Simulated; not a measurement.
# Barriers and T(E) in SiC/MoS2/Cd, part 2 of 5

Aim: where the metal's Fermi level sits in the semiconductor's gap in SiC/MoS2/Cd, and what the stack passes. The semiconductor is SiC zinc blende(111), undoped, with its far face capped by hydrogen, and the metal is Cd hcp(0001), with MoS2 3R layers between them (two layers in the relaxed core). After relaxation the nearest pair at the metal is Cd–S at 2.92 Å, along the normal. The common net has a side of 3.097 Å, which strains the semiconductor by +0.0 %, the layer between by -2.3 % and the metal by +2.2 %, against typed lattice constants near PBE's. The first steps treat the bulk crystals alone.

PBE+D3(BJ) DFT, plane waves, PAW files (the session's first sound run).

So far: Set-up; The strained electrode, 6 atoms, electrode SiC zinc blende(111).

### 3. Layer spacing of the electrode, 2 atoms, electrode Cd hcp(0001)

System of this step: Cd. It takes space group P6_3/mmc (No. 194, hexagonal). The conventional cell has a = 3.097 Å, b = 3.097 Å, c = 5.612 Å, α = 90.00°, β = 90.00°, γ = 120.00°. Nearest to Cd lie 12 Cd at 3.10 to 3.33 Å.

The electrode is held to the junction's net and relaxed along the normal; its spacing is used for the ideal lead layers.

File input.yaml:

```yaml
crystal:
  lattice:
    - [3.097, 0.0, 0.0]
    - [-1.5485, 2.6820806755, 0.0]
    - [0.0, 0.0, 5.6117722772]
  atoms:
    - { symbol: Cd, position: [0.0, 0.0, 0.0] }
    - { symbol: Cd, position: [0.3333333333, 0.6666666667, 0.5] }
kpoints:
  mp_grid: { grid: [12, 12, 6] }
scf:
  occupations: { method: fermi_dirac, width: 0.1 }
  max_iter: 150
hamiltonian:
  xc: pbe
  dispersion: d3bj
relax:
  f_tol: 0.01
  max_steps: 40
  cell: { fix: [a, b, angles] }
```

Launch:

```bash
> dft run input.yaml --threads 4 --pin off --max-ram 16384MiB --backend cpu --events-out ev --progress --plain --runs-dir out
```

Numbers of over 12 decimals in the logs are rounded to 6 here.

Output:

```text
[...]
Crystal: 2 atoms, lattice volume = 46.614 Å³
Basis set: ecut = 420 eV, 907 PW (Γ), exchange–correlation on 48×48×80 points (8 copies of the dense FFT grid, shifted against one another)
Bands: 24, of which v1, the nominal top of the filled ones, is band 20 counted from 1 (19 counted from 0)
Symmetry: 24 space group operations
[...]
k-points: 76 of 864
[...]
SCF iter   1: F=—  HF=-16509.715652 eV  |F-HF|=—  |Δ(HF+E_count)|=         —  Δρ=6.00e-4  dr2=1.10e-4  ethr=1.77e-3  ⟨swp⟩=5.6  Hψ=6995  notcnv=0
[...]
SCF iter   6: F=-16509.716281 eV  HF=-16509.716281 eV  |F-HF|=9.09e-11  |Δ(HF+E_count)|=   3.72e-8  Δρ=2.67e-6  dr2=2.80e-9  ethr=1.00e-10  ⟨swp⟩=1.9  Hψ=6060  notcnv=0
SCF 1 converged in 6 iterations: F = -16509.716281 eV  dr2 = 2.80e-9
[...]
relax step   1: F+E_penalty+E_count = -16509.71628084 eV  Δ(F+E_penalty+E_count) = +0.000e0 eV  max|allowed force component| = 1.480e-16 eV/Å  Δτ_max = 0.0000 Å  P = -3.644 GPa  Ω = 46.614 Å³  fix = [a, b, alpha, beta, gamma]  reactions: a -4.351, b -4.351 GPa  (6 SCF iters, dr2 threshold 1.00e-7 eV, accepted)
Crystal: 2 atoms, lattice volume = 45.574 Å³
Basis set: ecut = 420 eV, 895 PW (Γ), exchange–correlation on 48×48×80 points (8 copies of the dense FFT grid, shifted against one another)
[...]
SCF iter   5: F=-16509.731411 eV  HF=-16509.731411 eV  |F-HF|=4.34e-9  |Δ(HF+E_count)|=   2.03e-7  Δρ=1.18e-5  dr2=4.16e-8  ethr=5.00e-10  ⟨swp⟩=4.0  Hψ=6133  notcnv=0
SCF 2 converged in 5 iterations: F = -16509.731411 eV  dr2 = 4.16e-8
relax step   2: F+E_penalty+E_count = -16509.73141142 eV  Δ(F+E_penalty+E_count) = -1.513e-2 eV  max|allowed force component| = 1.110e-16 eV/Å  Δτ_max = 0.0000 Å  P = -2.960 GPa  Ω = 45.574 Å³  energy of the carried Pulay correction = +3.940e-4 eV  fix = [a, b, alpha, beta, gamma]  reactions: a -3.260, b -3.260 GPa  (5 SCF iters, dr2 threshold 2.00e-7 eV, accepted)
Crystal: 2 atoms, lattice volume = 43.302 Å³
Basis set: ecut = 420 eV, 869 PW (Γ), exchange–correlation on 48×48×80 points (8 copies of the dense FFT grid, shifted against one another)
[...]
SCF iter   6: F=-16509.763917 eV  HF=-16509.763917 eV  |F-HF|=2.07e-10  |Δ(HF+E_count)|=   1.14e-8  Δρ=4.10e-6  dr2=7.14e-9  ethr=5.00e-10  ⟨swp⟩=4.0  Hψ=5364  notcnv=0
SCF 3 converged in 6 iterations: F = -16509.763917 eV  dr2 = 7.14e-9
relax step   3: F+E_penalty+E_count = -16509.76391670 eV  Δ(F+E_penalty+E_count) = -3.251e-2 eV  max|allowed force component| = 1.388e-16 eV/Å  Δτ_max = 0.0000 Å  P = -1.086 GPa  Ω = 43.302 Å³  energy of the carried Pulay correction = +1.307e-3 eV  fix = [a, b, alpha, beta, gamma]  reactions: a -0.826, b -0.826 GPa  (6 SCF iters, dr2 threshold 2.00e-7 eV, accepted)
[...]
relax step   4: F+E_penalty+E_count = -16509.76506010 eV  Δ(F+E_penalty+E_count) = -1.143e-3 eV  max|allowed force component| = 1.342e-16 eV/Å  Δτ_max = 0.0000 Å  P = +1.791 GPa  Ω = 41.029 Å³  energy of the carried Pulay correction = +2.299e-3 eV  fix = [a, b, alpha, beta, gamma]  reactions: a +1.703, b +1.703 GPa  (6 SCF iters, dr2 threshold 2.00e-7 eV, accepted)
[...]
relax step   5: F+E_penalty+E_count = -16509.77009161 eV  Δ(F+E_penalty+E_count) = -5.032e-3 eV  max|allowed force component| = 7.864e-17 eV/Å  Δτ_max = 0.0000 Å  P = +0.049 GPa  Ω = 42.280 Å³  energy of the carried Pulay correction = +1.742e-3 eV  fix = [a, b, alpha, beta, gamma]  reactions: a +0.164, b +0.164 GPa  (5 SCF iters, dr2 threshold 2.00e-7 eV, accepted)
[...]
relax step   6: F+E_penalty+E_count = -16509.77021482 eV  Δ(F+E_penalty+E_count) = -1.232e-4 eV  max|allowed force component| = 9.714e-17 eV/Å  Δτ_max = 0.0000 Å  P = +0.176 GPa  Ω = 42.175 Å³  energy of the carried Pulay correction = +1.788e-3 eV  fix = [a, b, alpha, beta, gamma]  reactions: a +0.291, b +0.291 GPa  (4 SCF iters, dr2 threshold 8.20e-8 eV, accepted)
[...]
relax step   7: F+E_penalty+E_count = -16509.77023785 eV  Δ(F+E_penalty+E_count) = -2.303e-5 eV  max|allowed force component| = 6.939e-17 eV/Å  Δτ_max = 0.0000 Å  P = +0.219 GPa  Ω = 42.139 Å³  energy of the carried Pulay correction = +1.804e-3 eV  fix = [a, b, alpha, beta, gamma]  reactions: a +0.335, b +0.335 GPa  (4 SCF iters, dr2 threshold 7.35e-9 eV, accepted)
Basis set: ecut = 420 eV, 809 PW (Γ), exchange–correlation on 48×48×72 points (8 copies of the dense FFT grid, shifted against one another)
[...]
SCF iter   6: F=-16509.768723 eV  HF=-16509.768723 eV  |F-HF|=7.28e-12  |Δ(HF+E_count)|=  2.18e-11  Δρ=1.28e-7  dr2=8.73e-12  ethr=1.00e-12  ⟨swp⟩=4.7  Hψ=6795  notcnv=0
SCF 8 converged in 6 iterations: F = -16509.768723 eV  dr2 = 8.73e-12
relax step   8: F+E_penalty+E_count = -16509.76872306 eV  Δ(F+E_penalty+E_count) = +1.515e-3 eV  max|allowed force component| = 1.249e-16 eV/Å  Δτ_max = 0.0000 Å  P = +0.203 GPa  Ω = 42.139 Å³  fix = [a, b, alpha, beta, gamma]  reactions: a +0.328, b +0.328 GPa  stress off target by 4.72e-2 GPa on what of the cell is left free  SCF on the basis re-selected at this cell (its energy is not comparable with the rows above)  (6 SCF iters)
[...]
SCF converged after 6 iterations
Free energy (F): -16509.768723 eV
[...]
Internal energy: -16509.745188 eV  (E = F + TS)
E sigma→0 (E₀):  -16509.756955 eV
Entropy (-TS):   -0.023535 eV (-11.768 meV/atom)
Fermi energy:    15.245109 eV
[...]
--- Stress (GPa, compression-positive) ---
        0.327817      -0.000000       0.000000
       -0.000000       0.327817       0.000000
        0.000000       0.000000      -0.047159
  P = ⅓ Tr σ = 0.2028 GPa (2.028 kbar)
--- Relaxed structure (7 steps of the walk, 7 accepted, 1 SCFs on fresh bases) ---
[...]
cell:  # Å, volume = 42.1392 Å³
    - [3.097000, 0, 0.0]
    - [-1.548500, 2.682081, 0.0]
    - [0.0, 0.0, 5.073103]
  atoms:
    - { symbol: Cd, position: [9.251858539620026e-18, -5.0885221963063406e-17, 0.0] }
    - { symbol: Cd, position: [0.333333, 0.666667, 0.500000] }
```

Wall time 4.2 s (4 threads of Intel Xeon 6975P-C (Granite Rapids), shared host); peak memory 0.45 GiB; 13 s of CPU time.

Relaxation path:

```csv
step,energy less that of the first step (eV),largest force component (eV/Å),pressure (GPa),volume (Å³)
1,0.0000,0.0000,-3.64,46.61
2,-0.0151,0.0000,-2.96,45.57
3,-0.0476,0.0000,-1.09,43.30
4,-0.0488,0.0000,1.79,41.03
5,-0.0538,0.0000,0.05,42.28
6,-0.0539,0.0000,0.18,42.17
7,-0.0540,0.0000,0.22,42.14
8*,-0.0524,0.0000,0.20,42.14
```

Relaxation steps marked * repeat the geometry before them on a plane-wave basis chosen anew for their cell, so energy and pressure can jump there.

The run keeps the 24 symmetry operations that it works with, so distortions that break them were not tested.

```csv
"conventional cell, symmetrised",before,after,change
a (Å),3.097,3.097,-0.0 %
b (Å),3.097,3.097,-0.0 %
c (Å),5.612,5.073,-9.6 %
volume (Å³/atom),23.31,21.07,-9.6 %
```

Final coordinates:

```xyz
2
Lattice="3.0970 0.0000 0.0000 -1.5485 2.6821 0.0000 0.0000 0.0000 5.0731" Properties=species:S:1:pos:R:3 pbc="T T T"
Cd    0.0000    0.0000    0.0000
Cd    0.0000    1.7881    2.5366
```

Numbers from this step:

```
free energy  : -16509.7687 eV
Fermi energy : 15.25 eV
pressure     : 0.2028 GPa
```

The cell shrank by 9.6 % in volume.

### 4. Relaxing the interfaces

System of this step: SiC/MoS2/Cd. The cell holds 18 atoms: 3 C, 3 Si, 4 S, 2 Mo, 5 Cd and 1 H. Cell: a = 3.097 Å, b = 3.097 Å, c = 47.967 Å, α = 90.0°, β = 90.0°, γ = 120.0°. Vacuum lies along c.

The bonds at the contact set its dipole, and with it the barrier heights, so the interface is relaxed first in a short slab. The dipole correction removes the field between the unlike outer faces.

File input.yaml:

```yaml
crystal:
  lattice:
    - [3.097, 0.0, 0.0]
    - [-1.5485, 2.6820806755, 0.0]
    - [0.0, 0.0, 47.9668290126]
  atoms:
    - { symbol: C, position: [0.0, 0.0, 0.1667819234] }
    - { symbol: Si, position: [0.33333333, 0.66666667, 0.1799622149] }
    - { symbol: C, position: [0.33333333, 0.66666667, 0.2195030896] }
    - { symbol: Si, position: [0.66666667, 0.33333333, 0.2326833812] }
    - { symbol: C, position: [0.66666667, 0.33333333, 0.2722242558] }
    - { symbol: Si, position: [0.0, 0.0, 0.2854045474] }
    - { symbol: S, position: [0.0, 0.0, 0.3458629946] }
    - { symbol: Mo, position: [0.66666667, 0.33333333, 0.3783854697] }
    - { symbol: S, position: [0.0, 0.0, 0.4109079447] }
    - { symbol: S, position: [0.66666667, 0.33333333, 0.4737291359] }
    - { symbol: Mo, position: [0.33333333, 0.66666667, 0.5062516109] }
    - { symbol: S, position: [0.66666667, 0.33333333, 0.538774086] }
    - { symbol: Cd, position: [0.66666667, 0.33333333, 0.5992325332] }
    - { symbol: Cd, position: [0.33333333, 0.66666667, 0.6577289191] }
    - { symbol: Cd, position: [0.66666667, 0.33333333, 0.7162253049] }
    - { symbol: Cd, position: [0.33333333, 0.66666667, 0.7747216908] }
    - { symbol: Cd, position: [0.66666667, 0.33333333, 0.8332180766] }
    - { symbol: H, position: [0.0, 0.0, 0.1438494089] }
kpoints:
  mp_grid: { grid: [8, 8, 1] }
scf:
  occupations: { method: fermi_dirac, width: 0.1 }
  max_iter: 150
hamiltonian:
  xc: pbe
  dispersion: d3bj
efield:
  axis: 3
  dipole_correction: true
relax:
  f_tol: 0.04
  max_steps: 60
output:
  forces: true
```

Output:

```text
[...]
Crystal: 18 atoms, lattice volume = 398.432 Å³
Basis set: ecut = 420 eV, 7733 PW (Γ), exchange–correlation on 48×48×648 points (8 copies of the dense FFT grid, shifted against one another)
Bands: 107, of which v1, the nominal top of the filled ones, is band 89 counted from 1 (88 counted from 0)
Symmetry: 6 space group operations
[...]
k-points: 10 of 64 (time reversal used)
[...]
SCF iter   1: F=—  HF=-57479.737717 eV  |F-HF|=—  |Δ(HF+E_count)|=         —  Δρ=5.55e-3  dr2=5.56e0  ethr=1.77e-3  p=-0.084 e·Å  D=-3.82e-2 V/Å  ΔV_dip=1.83 eV  dr2_dipole=2.70e-4  V_vac-E_F(+/−)=3.74/1.91 eV  ⟨swp⟩=8.1  Hψ=4739  notcnv=0  defer=2
efield: sawtooth ramp at fractional position 0.9385 (placed from the atoms, in the widest stretch of the axis that holds none; the zero of the levels goes with the place), width 0.1000; the density the first Hamiltonian is built on has a dipole p = -0.084 e·Å; the dipole correction subtracts the counter field D = -3.82e-2 V/Å, which shifts the + side's vacuum level by +1.83 eV against the − side's; the planar-averaged density in the ramp window peaks in size at 9.7e-5 e/Å³
[...]
SCF iter   2: F=—  HF=-57479.639974 eV  |F-HF|=—  |Δ(HF+E_count)|=   9.77e-2  Δρ=5.79e-3  dr2=2.39e0  ethr=1.77e-3  p=-0.029 e·Å  D=-1.32e-2 V/Å  ΔV_dip=0.63 eV  dr2_dipole=1.97e-1  V_vac-E_F(+/−)=3.94/3.31 eV  ⟨swp⟩=2.8  Hψ=1458  notcnv=0  defer=19
[...]
SCF iter   9: F=-57479.526566 eV  HF=-57479.526604 eV  |F-HF|=3.78e-5  |Δ(HF+E_count)|=   1.73e-6  Δρ=2.63e-5  dr2=3.96e-5  ethr=2.26e-8  p=-0.050 e·Å  D=-2.29e-2 V/Å  ΔV_dip=1.10 eV  dr2_dipole=2.96e-7  V_vac-E_F(+/−)=3.88/2.78 eV  ⟨swp⟩=4.9  Hψ=3358  notcnv=0
WARN: efield: at this solve's end the planar-averaged density reaches 5.44e-5 e/Å³ inside the ramp window [0.9177, 0.0594] (bound 1e-5 e/Å³); the window's nearer edge stands 4.05 Å from this solve's nearest atom along the axis. Its work functions, free energy, forces, stress, dipole, levels and responses can be off, and this figure does not tell by how much. A short vacuum, a low `basis.ecutwfc` or `basis.ecutrho_ratio` and negative occupations (`scf.occupations.method`) can put density there. See the manual's quickstart, § The vacuum guard
SCF 1 converged in 9 iterations: F = -57479.526566 eV  dr2 = 3.96e-5
[...]
relax step   1: F+E_penalty+E_count = -57479.52656603 eV  Δ(F+E_penalty+E_count) = +0.000e0 eV  max|allowed force component| = 1.129e0 eV/Å  Δτ_max = 0.0000 Å  (9 SCF iters, dr2 threshold 4.00e-5 eV, accepted)
[...]
SCF iter   1: F=—  HF=-57479.908606 eV  |F-HF|=—  |Δ(HF+E_count)|=         —  Δρ=1.12e-2  dr2=3.90e0  ethr=2.18e-3  p=-0.050 e·Å  D=-2.29e-2 V/Å  ΔV_dip=1.10 eV  dr2_dipole=4.13e0  V_vac-E_F(+/−)=3.80/2.71 eV  ⟨swp⟩=1.2  Hψ=4283  notcnv=0  defer=13
efield: sawtooth ramp at fractional position 0.9385 (handed on by an earlier solve), width 0.1000; the density the first Hamiltonian is built on has a dipole p = -0.050 e·Å; the dipole correction subtracts the counter field D = -2.29e-2 V/Å, which shifts the + side's vacuum level by +1.10 eV against the − side's; the planar-averaged density in the ramp window peaks in size at 3.7e-5 e/Å³
[...]
SCF iter   2: F=—  HF=-57479.900199 eV  |F-HF|=—  |Δ(HF+E_count)|=   8.41e-3  Δρ=5.74e-3  dr2=4.95e-1  ethr=2.18e-3  p=-0.125 e·Å  D=-5.67e-2 V/Å  ΔV_dip=2.72 eV  dr2_dipole=7.45e-4  V_vac-E_F(+/−)=3.95/1.24 eV  ⟨swp⟩=3.8  Hψ=2242  notcnv=0  defer=13
[...]
SCF iter   8: F=-57479.787702 eV  HF=-57479.787724 eV  |F-HF|=2.27e-5  |Δ(HF+E_count)|=   5.40e-5  Δρ=7.00e-5  dr2=3.84e-5  ethr=4.50e-8  p=-0.070 e·Å  D=-3.19e-2 V/Å  ΔV_dip=1.53 eV  dr2_dipole=8.49e-11  V_vac-E_F(+/−)=3.93/2.40 eV  ⟨swp⟩=3.8  Hψ=4176  notcnv=0
[...]
SCF 2 converged in 8 iterations: F = -57479.787702 eV  dr2 = 3.84e-5
relax step   2: F+E_penalty+E_count = -57479.78770174 eV  Δ(F+E_penalty+E_count) = -2.611e-1 eV  max|allowed force component| = 4.995e-1 eV/Å  Δτ_max = 0.1974 Å  (8 SCF iters, dr2 threshold 7.96e-5 eV, accepted)
[...]
SCF iter   9: F=-57479.977150 eV  HF=-57479.977160 eV  |F-HF|=9.46e-6  |Δ(HF+E_count)|=   1.59e-6  Δρ=2.50e-5  dr2=9.93e-6  ethr=8.81e-9  p=-0.085 e·Å  D=-3.86e-2 V/Å  ΔV_dip=1.85 eV  dr2_dipole=1.95e-6  V_vac-E_F(+/−)=3.96/2.11 eV  ⟨swp⟩=4.6  Hψ=3320  notcnv=0
[...]
SCF 3 converged in 9 iterations: F = -57479.977150 eV  dr2 = 9.93e-6
[...]
relax step   3: F+E_penalty+E_count = -57479.97715006 eV  Δ(F+E_penalty+E_count) = -1.894e-1 eV  max|allowed force component| = 4.747e-1 eV/Å  Δτ_max = 0.1950 Å  (9 SCF iters, dr2 threshold 1.56e-5 eV, accepted)
[... from here on, the SCF cycles and remarks between the steps are left out ...]
relax step   4: F+E_penalty+E_count = -57479.91813129 eV  Δ(F+E_penalty+E_count) = +5.902e-2 eV  max|allowed force component| = 1.846e0 eV/Å  Δτ_max = 0.1949 Å  (8 SCF iters, dr2 threshold 4.41e-5 eV, rejected (line search))
relax step   5: F+E_penalty+E_count = -57480.03442946 eV  Δ(F+E_penalty+E_count) = -5.728e-2 eV  max|allowed force component| = 2.862e-1 eV/Å  Δτ_max = 0.0975 Å  (11 SCF iters, accepted)
relax step   6: F+E_penalty+E_count = -57480.05676459 eV  Δ(F+E_penalty+E_count) = -2.234e-2 eV  max|allowed force component| = 1.049e-1 eV/Å  Δτ_max = 0.0962 Å  (8 SCF iters, dr2 threshold 2.98e-5 eV, accepted)
relax step   7: F+E_penalty+E_count = -57480.07604868 eV  Δ(F+E_penalty+E_count) = -1.928e-2 eV  max|allowed force component| = 3.631e-2 eV/Å  Δτ_max = 0.1500 Å  (10 SCF iters, accepted)
relax step   8: F+E_penalty+E_count = -57480.09542834 eV  Δ(F+E_penalty+E_count) = -1.938e-2 eV  max|allowed force component| = 1.273e-1 eV/Å  Δτ_max = 0.1961 Å  (11 SCF iters, accepted)
relax step   9: F+E_penalty+E_count = -57480.09677355 eV  Δ(F+E_penalty+E_count) = -1.345e-3 eV  max|allowed force component| = 1.019e-1 eV/Å  Δτ_max = 0.1944 Å  (8 SCF iters, dr2 threshold 1.94e-6 eV, accepted)
relax step  10: F+E_penalty+E_count = -57480.10015380 eV  Δ(F+E_penalty+E_count) = -3.380e-3 eV  max|allowed force component| = 2.535e-2 eV/Å  Δτ_max = 0.0537 Å  (6 SCF iters, dr2 threshold 6.65e-6 eV, accepted)
[...]
SCF iter   4: F=-57480.100155 eV  HF=-57480.100155 eV  |F-HF|=6.41e-8  |Δ(HF+E_count)|=   4.94e-8  Δρ=1.74e-6  dr2=6.31e-8  ethr=5.65e-11  p=-0.091 e·Å  D=-4.14e-2 V/Å  ΔV_dip=1.99 eV  dr2_dipole=1.19e-8  V_vac-E_F(+/−)=4.03/2.04 eV  ⟨swp⟩=3.8  Hψ=3779  notcnv=0
SCF 11 converged in 4 iterations: F = -57480.100155 eV  dr2 = 6.31e-8
relax step  11: F+E_penalty+E_count = -57480.10015497 eV  Δ(F+E_penalty+E_count) = -1.175e-6 eV  max|allowed force component| = 2.529e-2 eV/Å  Δτ_max = 0.0000 Å  (4 SCF iters, accepted)
SCF converged after 4 iterations
Free energy (F): -57480.100155 eV
[...]
Internal energy: -57479.973333 eV  (E = F + TS)
E sigma→0 (E₀):  -57480.036744 eV
Entropy (-TS):   -0.126822 eV (-7.046 meV/atom)
Fermi energy:    8.085341 eV
Dipole field:    D = -0.041531 V/Å  (p = -0.091445 e·Å, saw-weighted, corrected)
Work function:   Φ+ = 4.0279 eV   Φ− = 2.0359 eV
Levels:          The Fermi level and band energies are counted from a zero that moves with the ramp; work functions are not
[...]
--- Forces (eV/Å), atoms counted from 1 ---
  atom   1  C     -0.00000000    -0.00000000     0.00267680
  atom   2  Si     0.00000000     0.00000000    -0.00399035
  atom   3  C     -0.00000000    -0.00000000     0.00711621
  atom   4  Si     0.00000000     0.00000000    -0.01058766
  atom   5  C     -0.00000000    -0.00000000     0.02373974
  atom   6  Si     0.00000000     0.00000000    -0.01219072
  atom   7  S     -0.00000000    -0.00000000    -0.00663744
  atom   8  Mo    -0.00000000    -0.00000000    -0.01251541
  atom   9  S      0.00000000    -0.00000000     0.00382928
  atom  10  S      0.00000000    -0.00000000     0.00549106
  atom  11  Mo    -0.00000000    -0.00000000     0.00906009
  atom  12  S     -0.00000000    -0.00000000     0.00282466
  atom  13  Cd    -0.00000000    -0.00000000    -0.02527837
  atom  14  Cd     0.00000000     0.00000000     0.01924100
  atom  15  Cd    -0.00000000    -0.00000000    -0.00986533
  atom  16  Cd     0.00000000     0.00000000     0.00848683
  atom  17  Cd    -0.00000000    -0.00000000     0.00074828
  atom  18  H      0.00000000     0.00000000    -0.00199111
  max |Σ_I F_I| component: 1.58e-4 eV/Å
--- Relaxed structure (11 steps of the walk, 10 accepted, 0 SCFs on fresh bases) ---
  F+E_penalty+E_count = -57480.10015497 eV   max|allowed force component| = 2.529e-2 eV/Å
  atoms:
    - { symbol: C, position: [-4.762993875699931e-17, 2.6727591325909553e-17, 0.179254] }
    - { symbol: Si, position: [0.333333, 0.666667, 0.191562] }
    - { symbol: C, position: [0.333333, 0.666667, 0.230957] }
    - { symbol: Si, position: [0.666667, 0.333333, 0.243579] }
    - { symbol: C, position: [0.666667, 0.333333, 0.283395] }
    - { symbol: Si, position: [-4.7629938756999324e-17, 2.6727591325909525e-17, 0.295354] }
    - { symbol: S, position: [-4.762993875699937e-17, 2.6727591325909442e-17, 0.341738] }
    - { symbol: Mo, position: [0.666667, 0.333333, 0.376282] }
    - { symbol: S, position: [-4.762993875699937e-17, 2.6727591325909442e-17, 0.409440] }
    - { symbol: S, position: [0.666667, 0.333333, 0.469056] }
    - { symbol: Mo, position: [0.333333, 0.666667, 0.502149] }
    - { symbol: S, position: [0.666667, 0.333333, 0.535267] }
    - { symbol: Cd, position: [0.666667, 0.333333, 0.596130] }
    - { symbol: Cd, position: [0.333333, 0.666667, 0.651248] }
    - { symbol: Cd, position: [0.666667, 0.333333, 0.704242] }
    - { symbol: Cd, position: [0.333333, 0.666667, 0.756898] }
    - { symbol: Cd, position: [0.666667, 0.333333, 0.812687] }
    - { symbol: H, position: [-4.762993875699931e-17, 2.6727591325909553e-17, 0.156210] }
```

Run time: 54 s. Hardware: 4 threads; peak memory 1.4 GiB; 3.4 min of CPU time.

This run has no spin polarisation although its electron count is odd.

The steps of the relaxation:

```csv
step,energy less that of the first step (eV),largest force component (eV/Å)
1,0.0000,1.1286
2,-0.2611,0.4995
3,-0.4506,0.4747
4,-0.3916,1.8458
5,-0.5079,0.2862
6,-0.5302,0.1049
7,-0.5495,0.0363
8,-0.5689,0.1273
9,-0.5702,0.1019
10,-0.5736,0.0253
11,-0.5736,0.0253
```

Relaxation step 4 was tried and not accepted.

Forces are held to the 6 operations that the run works with; a distortion that breaks them can't arise in this run.

The atoms that moved most (Å):

```csv
atom,dx,dy,dz,length
Cd17,0.000,0.000,-0.985,0.985
Cd16,0.000,0.000,-0.855,0.855
C1,0.000,0.000,0.598,0.598
H18,0.000,0.000,0.593,0.593
Cd15,0.000,0.000,-0.575,0.575
Si2,0.000,0.000,0.556,0.556
C3,0.000,0.000,0.549,0.549
C5,0.000,0.000,0.536,0.536
```

Numbers from this step:

| Quantity | Value |
| --- | --- |
| free energy | -57480.1002 eV |
| Fermi energy | 8.085 eV |

The largest force component on a free atom ends at 0.025 eV/Å. At one or more of this run's solves the program warned of density in the dipole ramp over its bound, where dipole, forces and levels can be off.

(Continued in part 3 of 5.)

[Logs are printed without paths, hosts, clocks, repeated set-up lines and the standing remarks that a program may print on its own settings, such as how far it seeks lower states.]

[Hosts, paths, dates, database ids (printed as entryN), source tags and the programs' standing remarks are cut or masked in the printed files.]
